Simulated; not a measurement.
# Simulated STM of W(110)-(2x2)-La, shortbridge site, part 3 of 3

Wanted: filled- and empty-state images of W(110)-(2x2)-La, shortbridge site.

Plane-wave DFT, PBE-D3(BJ), built-in PAW (the session's first sound run).

So far, work function, upper face (eV): step 2 (relaxing the slab) 2.36; step 3 (images and spectra) 2.33.

## (4) Another functional: hamiltonian.xc = "r2scan"

This step: plane-wave DFT, r2SCAN, built-in PAW; Tersoff-Hamann images, but for the change named below.

The geometry is kept and the functional is r2SCAN; other changes against the main runs: but for the change named below files, cutoff 420 → 500 and no dispersion term, which doesn't act on the electrons.

The input, input.yaml:

```yaml
crystal:
  lattice:
    - [5.4732805519, 0.0, 0.0]
    - [1.8244268506, 5.1602583915, 0.0]
    - [0.0, 0.0, 27.2088599835]
  atoms:
    - { symbol: W, position: [0.0, 0.0, 0.3123982411] }
    - { symbol: W, position: [0.0, 0.5, 0.3123982411] }
    - { symbol: W, position: [0.5, 0.0, 0.3123982411] }
    - { symbol: W, position: [0.5, 0.5, 0.3123982411] }
    - { symbol: W, position: [0.25, 0.25, 0.3945206611] }
    - { symbol: W, position: [0.25, 0.75, 0.3945206611] }
    - { symbol: W, position: [0.75, 0.25, 0.3945206611] }
    - { symbol: W, position: [0.75, 0.75, 0.3945206611] }
    - { symbol: W, position: [0.0016039607, -0.0024109837, 0.476742713] }
    - { symbol: W, position: [-0.0016039607, 0.5024109837, 0.476742713] }
    - { symbol: W, position: [0.5011333963, -0.002592798, 0.4768911249] }
    - { symbol: W, position: [0.4988666037, 0.502592798, 0.4768911249] }
    - { symbol: W, position: [0.2558136795, 0.240397522, 0.5562968337] }
    - { symbol: W, position: [0.2497757764, 0.745657454, 0.5596693964] }
    - { symbol: W, position: [0.7441863205, 0.259602478, 0.5562968337] }
    - { symbol: W, position: [0.7502242236, 0.754342546, 0.5596693964] }
    - { symbol: La, position: [0.0, 0.25, 0.6474502593] }
kpoints:
  mp_grid: { grid: [12, 12, 1] }
hamiltonian:
  xc: r2scan
scf:
  occupations: { method: fermi_dirac, width: 0.05 }
  convergence: { dr2_threshold: 1.0e-09 }
  n_extra_bands: 33
efield:
  axis: 3
  dipole_correction: true
  ramp_position: 0.97
  ramp_width: 0.06
output:
  band_densities: [{ e_range: [-0.5, 0] }, { e_range: [0, 0.5] }]
  write_potential: true
  write_density: true
  volumetric_format: npy
```

The run is started by

```sh
$ dft run input.yaml --threads 4 --pin off --max-ram 12288MiB --backend cpu --events-out ev --progress --plain --runs-dir out
```

Numbers of over 12 decimals in the logs are rounded to 6 here.

The program printed:

```text
[...]
Crystal: 17 atoms, lattice volume = 768.475 Å³
Basis set: ecut = 500 eV, 19425 PW (Γ), exchange–correlation on 160×160×800 points (64 copies of the dense FFT grid, shifted against one another)
Bands: 151, of which v1, the nominal top of the filled ones, is band 118 counted from 1 (117 counted from 0)
Symmetry: 2 space group operations
[...]
k-points: 74 of 144
[...]
SCF iter   1: F=—  HF=-172610.150171 eV  |F-HF|=—  |Δ(HF+E_count)|=         —  Δρ=9.23e-3  dr2=6.10e0  dr2_τ=8.44e-1  ethr=1.77e-3  p=0.483 e·Å  D=1.14e-1 V/Å  ΔV_dip=-3.09 eV  dr2_dipole=2.91e-2  V_vac-E_F(+/−)=2.12/5.22 eV  ⟨swp⟩=8.6  Hψ=53808  notcnv=0  defer=273
[...]
SCF iter  13: F=-172610.192752 eV  HF=-172610.192752 eV  |F-HF|=4.95e-10  |Δ(HF+E_count)|=   1.22e-9  Δρ=9.79e-8  dr2=2.97e-10  dr2_τ=7.98e-12  ethr=1.00e-12  p=0.426 e·Å  D=1.00e-1 V/Å  ΔV_dip=-2.73 eV  dr2_dipole=3.02e-11  V_vac-E_F(+/−)=2.25/4.99 eV  ⟨swp⟩=4.1  Hψ=24134  notcnv=0
SCF 1 converged in 13 iterations: F = -172610.192752 eV  dr2 = 2.97e-10
[...]
SCF converged after 13 iterations
Free energy (F): -172610.192752 eV
[...]
Internal energy: -172610.094091 eV  (E = F + TS)
E sigma→0 (E₀):  -172610.143421 eV
Entropy (-TS):   -0.098661 eV (-5.804 meV/atom)
Fermi energy:    5.820686 eV
Dipole field:    D = 0.100417 V/Å  (p = 0.426455 e·Å, saw-weighted, corrected)
Work function:   Φ+ = 2.2536 eV   Φ− = 4.9858 eV
[...]
--- Band table (eV; the first three rows and the last of 74) ---
  k-point 0: bands = [... 114 lower, 5.9814, 6.1943, 6.4651, 6.6534, 6.7187, 6.8158, 6.9459, 7.1846, ... 29 higher]
  k-point 1: bands = [... 114 lower, 5.9576, 6.1228, 6.3660, 6.4988, 6.6717, 6.8003, 6.9681, 7.1298, ... 29 higher]
  k-point 2: bands = [... 114 lower, 5.8174, 5.9077, 6.0323, 6.2073, 6.4830, 6.7108, 6.8526, 7.0472, ... 29 higher]
  k-point 73: bands = [... 114 lower, 5.0171, 5.0291, 5.1961, 5.2069, 5.3583, 5.4333, 5.8049, 5.8731, ... 29 higher]
--- Band densities, each state counted as filled ---
  window                                       electrons  max residual (eV)  cut levels
  e_range: [-0.5, 0]                            6.222222             4.0e-6           0
  e_range: [0, 0.5]                             6.486111             2.8e-4           0
```

Run time: 15 min. Hardware: 4 threads of Arm Neoverse V1, shared host; peak memory 12 GiB.

Numbers from this step:

```
energy at zero smearing                    : -172610.1434 eV
work function, upper face                  : 2.254 eV
work function, lower face                  : 4.986 eV
dipole along the normal                    : 0.4265 e·Å
decay constant at -0.5 V                   : 0.7623 Å⁻¹
decay constant at +0.5 V                   : 0.6933 Å⁻¹
corrugation at +0.5 V, setpoint from 2.5 Å : 1.458 Å
step between the vacuum levels             : -2.732 eV
```

The work function comes to 2.25 eV, -0.07 eV from the first level.

## (5) Another functional: hamiltonian.xc = "lda"

This step: plane-wave DFT, LDA, built-in PAW; Tersoff-Hamann images, but for the change named below.

The geometry is kept and the functional is LDA; other changes against the main runs: but for the change named below files and no dispersion term, which doesn't act on the electrons.

input.yaml, as its differences from that of step 4:

```diff
@@ -26,3 +26,3 @@
 hamiltonian:
-  xc: r2scan
+  xc: lda
 scf:
```

The program printed:

```text
[...]
Crystal: 17 atoms, lattice volume = 768.475 Å³
Basis set: ecut = 420 eV, 15011 PW (Γ)
Bands: 151, of which v1, the nominal top of the filled ones, is band 118 counted from 1 (117 counted from 0)
Symmetry: 2 space group operations
[...]
k-points: 74 of 144
[...]
SCF iter   1: F=—  HF=-168141.855745 eV  |F-HF|=—  |Δ(HF+E_count)|=         —  Δρ=9.12e-3  dr2=6.35e0  ethr=1.77e-3  p=0.483 e·Å  D=1.14e-1 V/Å  ΔV_dip=-3.09 eV  dr2_dipole=6.82e-1  V_vac-E_F(+/−)=2.36/5.45 eV  ⟨swp⟩=8.5  Hψ=54040  notcnv=0  defer=103
[...]
SCF iter  12: F=-168141.530515 eV  HF=-168141.530515 eV  |F-HF|=1.16e-10  |Δ(HF+E_count)|=  4.37e-10  Δρ=1.78e-7  dr2=7.11e-10  ethr=1.00e-12  p=0.408 e·Å  D=9.61e-2 V/Å  ΔV_dip=-2.61 eV  dr2_dipole=8.30e-12  V_vac-E_F(+/−)=2.54/5.16 eV  ⟨swp⟩=15.1  Hψ=36714  notcnv=0
SCF 1 converged in 12 iterations: F = -168141.530515 eV  dr2 = 7.11e-10
[...]
SCF converged after 12 iterations
Free energy (F): -168141.530515 eV
[...]
Internal energy: -168141.416468 eV  (E = F + TS)
E sigma→0 (E₀):  -168141.473492 eV
Entropy (-TS):   -0.114047 eV (-6.709 meV/atom)
Fermi energy:    5.591814 eV
Dipole field:    D = 0.096066 V/Å  (p = 0.407978 e·Å, saw-weighted, corrected)
Work function:   Φ+ = 2.5427 eV   Φ− = 5.1566 eV
[...]
--- Band table (eV; the first three rows and the last of 74) ---
  k-point 0: bands = [... 114 lower, 5.8514, 5.9595, 6.2148, 6.4372, 6.5081, 6.5217, 6.7110, 6.8185, ... 29 higher]
  k-point 1: bands = [... 114 lower, 5.7852, 5.9137, 6.1695, 6.3265, 6.4395, 6.5050, 6.7147, 6.7897, ... 29 higher]
  k-point 2: bands = [... 114 lower, 5.6348, 5.7592, 5.8736, 6.0056, 6.2196, 6.4554, 6.5640, 6.7066, ... 29 higher]
  k-point 73: bands = [... 114 lower, 4.8222, 4.8381, 5.0070, 5.0148, 5.1396, 5.1849, 5.5536, 5.6063, ... 29 higher]
--- Band densities, each state counted as filled ---
  window                                       electrons  max residual (eV)  cut levels
  e_range: [-0.5, 0]                            6.472222             4.6e-6           0
  e_range: [0, 0.5]                             7.263889             5.8e-5           0
```

Elapsed: 8.2 min, on 4 threads; peak memory 8.4 GiB; 32 min of CPU time.

Numbers from this step:

```yaml
energy_at_zero_smearing: -168141.4735 eV
work_function_upper_face: 2.543 eV
work_function_lower_face: 5.157 eV
dipole_along_the_normal: 0.4080 e·Å
decay_constant_at_minus_0p5_v: 0.8163 Å⁻¹
decay_constant_at_plus_0p5_v: 0.7380 Å⁻¹
step_between_the_vacuum_levels: -2.614 eV
```

The work function comes to 2.54 eV, +0.22 eV from the first level.

## (6) The same run with other settings

This step: plane-wave DFT, PBE-D3(BJ), built-in PAW; Tersoff-Hamann images.

A run with a changed input: it repeats the earlier run that gave the images with kpoints.mp_grid.grid from [12, 12, 1] to [3, 3, 1]; its output block differs too.

input.yaml, as its differences from that of step 5:

```diff
@@ -24,5 +24,6 @@
 kpoints:
-  mp_grid: { grid: [12, 12, 1] }
+  mp_grid: { grid: [3, 3, 1] }
 hamiltonian:
-  xc: lda
+  xc: pbe
+  dispersion: d3bj
 scf:
```

The program printed:

```text
[...]
Crystal: 17 atoms, lattice volume = 768.475 Å³
Basis set: ecut = 420 eV, 15011 PW (Γ)
Bands: 151, of which v1, the nominal top of the filled ones, is band 118 counted from 1 (117 counted from 0)
Symmetry: 2 space group operations
[...]
k-points: 5 of 9
[...]
SCF iter   1: F=—  HF=-172405.927845 eV  |F-HF|=—  |Δ(HF+E_count)|=         —  Δρ=8.74e-3  dr2=6.22e0  ethr=1.77e-3  p=0.483 e·Å  D=1.14e-1 V/Å  ΔV_dip=-3.09 eV  dr2_dipole=1.51e0  V_vac-E_F(+/−)=2.04/5.13 eV  ⟨swp⟩=10.0  Hψ=3894  notcnv=0  defer=3
[...]
SCF iter  14: F=-172405.640534 eV  HF=-172405.640534 eV  |F-HF|=3.49e-10  |Δ(HF+E_count)|=  4.37e-10  Δρ=1.03e-7  dr2=1.97e-10  ethr=1.00e-12  p=0.410 e·Å  D=9.66e-2 V/Å  ΔV_dip=-2.63 eV  dr2_dipole=8.60e-12  V_vac-E_F(+/−)=2.27/4.90 eV  ⟨swp⟩=13.8  Hψ=2518  notcnv=0
SCF 1 converged in 14 iterations: F = -172405.640534 eV  dr2 = 1.97e-10
[...]
SCF converged after 14 iterations
Free energy (F): -172405.640534 eV
[...]
Internal energy: -172405.517562 eV  (E = F + TS)
E sigma→0 (E₀):  -172405.579048 eV
Entropy (-TS):   -0.122973 eV (-7.234 meV/atom)
Fermi energy:    5.875067 eV
Dipole field:    D = 0.096563 V/Å  (p = 0.410091 e·Å, saw-weighted, corrected)
Work function:   Φ+ = 2.2682 eV   Φ− = 4.8956 eV
[...]
--- Band table (eV; the first three rows and the last of 5) ---
  k-point 0: bands = [... 114 lower, 6.1041, 6.2515, 6.5252, 6.7686, 6.7815, 6.8201, 6.9926, 7.1592, ... 29 higher]
  k-point 1: bands = [... 114 lower, 5.3984, 5.5860, 5.7372, 5.8656, 6.0572, 6.2317, 6.5049, 6.6633, ... 29 higher]
  k-point 2: bands = [... 114 lower, 5.4077, 5.5356, 5.7959, 5.9874, 6.0300, 6.1759, 6.5091, 6.7460, ... 29 higher]
  k-point 4: bands = [... 114 lower, 5.2259, 5.3474, 5.5296, 5.6942, 5.8438, 5.9277, 5.9649, 6.3550, ... 29 higher]
--- Band densities, each state counted as filled ---
  window                                       electrons  max residual (eV)  cut levels
  e_range: [-0.5, 0]                            7.333333             4.2e-6           0
  e_range: [0, 0.5]                             6.444444             3.3e-5           0
```

Elapsed: 36 s, on 4 threads; peak memory 2.5 GiB; 2.3 min of CPU time.

```
                      quantity  this run  earlier run  difference
work function, upper face (eV)     2.268        2.325      -0.057
work function, lower face (eV)     4.896        4.893      0.0024
 dipole along the normal (e·Å)    0.4101       0.4008      0.0093
decay constant at -0.5 V (Å⁻¹)    0.7991       0.7679       0.031
decay constant at +0.5 V (Å⁻¹)    0.6497       0.6918      -0.042
```

What moves beyond 0.01 in its unit (for the dipole 0.5 % and 5e-5 e·Å): work function, upper face (-0.0569 eV), dipole along the normal (+0.00926 e·Å), decay constant at +0.5 V (-0.0422 Å⁻¹) and decay constant at -0.5 V (+0.0313 Å⁻¹).

The change shows in the results, which are not taken further.

## (7) The same run with other settings: basis.xc_grid = 2

Another changed input: it repeats the earlier run that gave the images with basis.xc_grid to 2; its output block differs too.

input.yaml, as its differences from that of step 6:

```diff
@@ -24,3 +24,3 @@
 kpoints:
-  mp_grid: { grid: [3, 3, 1] }
+  mp_grid: { grid: [12, 12, 1] }
 hamiltonian:
@@ -42 +42,3 @@
   volumetric_format: npy
+basis:
+  xc_grid: 2
```

The program printed:

```text
[...]
Crystal: 17 atoms, lattice volume = 768.475 Å³
Basis set: ecut = 420 eV, 15011 PW (Γ), exchange–correlation on 80×80×384 points (8 copies of the dense FFT grid, shifted against one another)
Bands: 151, of which v1, the nominal top of the filled ones, is band 118 counted from 1 (117 counted from 0)
Symmetry: 2 space group operations
[...]
k-points: 74 of 144
[...]
SCF iter   1: F=—  HF=-172405.707496 eV  |F-HF|=—  |Δ(HF+E_count)|=         —  Δρ=8.58e-3  dr2=5.90e0  ethr=1.77e-3  p=0.483 e·Å  D=1.14e-1 V/Å  ΔV_dip=-3.09 eV  dr2_dipole=1.49e0  V_vac-E_F(+/−)=2.01/5.11 eV  ⟨swp⟩=8.6  Hψ=54271  notcnv=0  defer=120
[...]
SCF iter  13: F=-172405.421097 eV  HF=-172405.421097 eV  |F-HF|=8.73e-11  |Δ(HF+E_count)|=   1.28e-9  Δρ=1.06e-7  dr2=3.12e-10  ethr=1.00e-12  p=0.401 e·Å  D=9.44e-2 V/Å  ΔV_dip=-2.57 eV  dr2_dipole=2.64e-11  V_vac-E_F(+/−)=2.32/4.89 eV  ⟨swp⟩=15.0  Hψ=34967  notcnv=0
SCF 1 converged in 13 iterations: F = -172405.421097 eV  dr2 = 3.12e-10
[...]
SCF converged after 13 iterations
Free energy (F): -172405.421097 eV
[...]
Internal energy: -172405.309799 eV  (E = F + TS)
E sigma→0 (E₀):  -172405.365448 eV
Entropy (-TS):   -0.111299 eV (-6.547 meV/atom)
Fermi energy:    5.870076 eV
Dipole field:    D = 0.094406 V/Å  (p = 0.400929 e·Å, saw-weighted, corrected)
Work function:   Φ+ = 2.3245 eV   Φ− = 4.8932 eV
[...]
--- Band table (eV; the first three rows and the last of 74) ---
  k-point 0: bands = [... 114 lower, 6.0836, 6.2295, 6.4929, 6.7307, 6.7524, 6.7906, 6.9725, 7.1238, ... 29 higher]
  k-point 1: bands = [... 114 lower, 6.0321, 6.1762, 6.4308, 6.5739, 6.6964, 6.7963, 6.9837, 7.0828, ... 29 higher]
  k-point 2: bands = [... 114 lower, 5.8951, 6.0077, 6.1198, 6.2632, 6.4887, 6.7316, 6.8466, 7.0103, ... 29 higher]
  k-point 73: bands = [... 114 lower, 5.1094, 5.1246, 5.2924, 5.3008, 5.4283, 5.4795, 5.8448, 5.9022, ... 29 higher]
--- Band densities, each state counted as filled ---
  window                                       electrons  max residual (eV)  cut levels
  e_range: [-0.5, 0]                            6.444444             3.5e-6           0
  e_range: [0, 0.5]                             7.208333             2.3e-4           0
```

It took 8.6 min on 4 threads; peak memory 8.5 GiB; 34 min of CPU time.

This step gave:

| Property | Result |
| --- | --- |
| energy at zero smearing | -172405.3654 eV |
| work function, upper face | 2.325 eV |
| work function, lower face | 4.893 eV |
| dipole along the normal | 0.4009 e·Å |
| decay constant at -0.5 V | 0.7688 Å⁻¹ |
| decay constant at +0.5 V | 0.6929 Å⁻¹ |
| step between the vacuum levels | -2.569 eV |

```
                      quantity  this run  earlier run  difference
work function, upper face (eV)     2.325        2.325     -5.8e-4
work function, lower face (eV)     4.893        4.893      1.9e-5
 dipole along the normal (e·Å)    0.4009       0.4008      9.4e-5
decay constant at -0.5 V (Å⁻¹)    0.7688       0.7679      9.4e-4
decay constant at +0.5 V (Å⁻¹)    0.6929       0.6918      0.0010
```

Nothing in the table moves by 0.01 in its unit (for the dipole 0.5 % and 5e-5 e·Å).

## (8) Results

```
work function                                                         : 2.33 eV
filled states, sample bias -0.1 V, setpoint the mean density at 2.5 Å : corrugation 1.1 Å, highest over La
filled states, sample bias -0.1 V, setpoint the mean density at 4 Å   : corrugation 0.42 Å, highest over La
filled states, sample bias -0.5 V, setpoint the mean density at 4 Å   : corrugation 0.64 Å, highest over La
filled states, sample bias -1 V, setpoint the mean density at 2.5 Å   : corrugation 1.4 Å, highest over La
filled states, sample bias -1 V, setpoint the mean density at 4 Å     : corrugation 0.60 Å, highest over La
empty states, sample bias +0.1 V, setpoint the mean density at 2.5 Å  : corrugation 1.3 Å, highest over La
empty states, sample bias +0.1 V, setpoint the mean density at 4 Å    : corrugation 0.50 Å, highest over La
empty states, sample bias +0.5 V, setpoint the mean density at 4 Å    : corrugation 0.74 Å, highest over La
empty states, sample bias +1 V, setpoint the mean density at 4 Å      : corrugation 0.45 Å, highest over La
```

**Reading.** The bright spots lie over La in the filled states and over La in the empty states, with corrugations from 0.42 to 1.4 Å. Between 3 and 5 Å the density falls as exp(−2κz) with κ from 0.58 to 0.79 Å⁻¹, so the current drops by a factor of 3.2 to 4.8 per ångström. Windows of 0.1 eV or less hold few states of the mesh, so their images are sensitive to sampling. The Tersoff-Hamann model takes an s-wave tip and leaves out forces between tip and sample. Images nearer than 3 Å are at the edge of what it can describe. The in-plane cell was held at the value typed in, not relaxed. Spin-orbit coupling is left out, which matters for the bands of elements this heavy.

[Logs are printed without paths, hosts, clocks, repeated set-up lines and the standing remarks that a program may print on its own settings, such as how far it seeks lower states.]

[Hosts, paths, dates, database ids (printed as entryN), source tags and the programs' standing remarks are cut or masked in the printed files.]
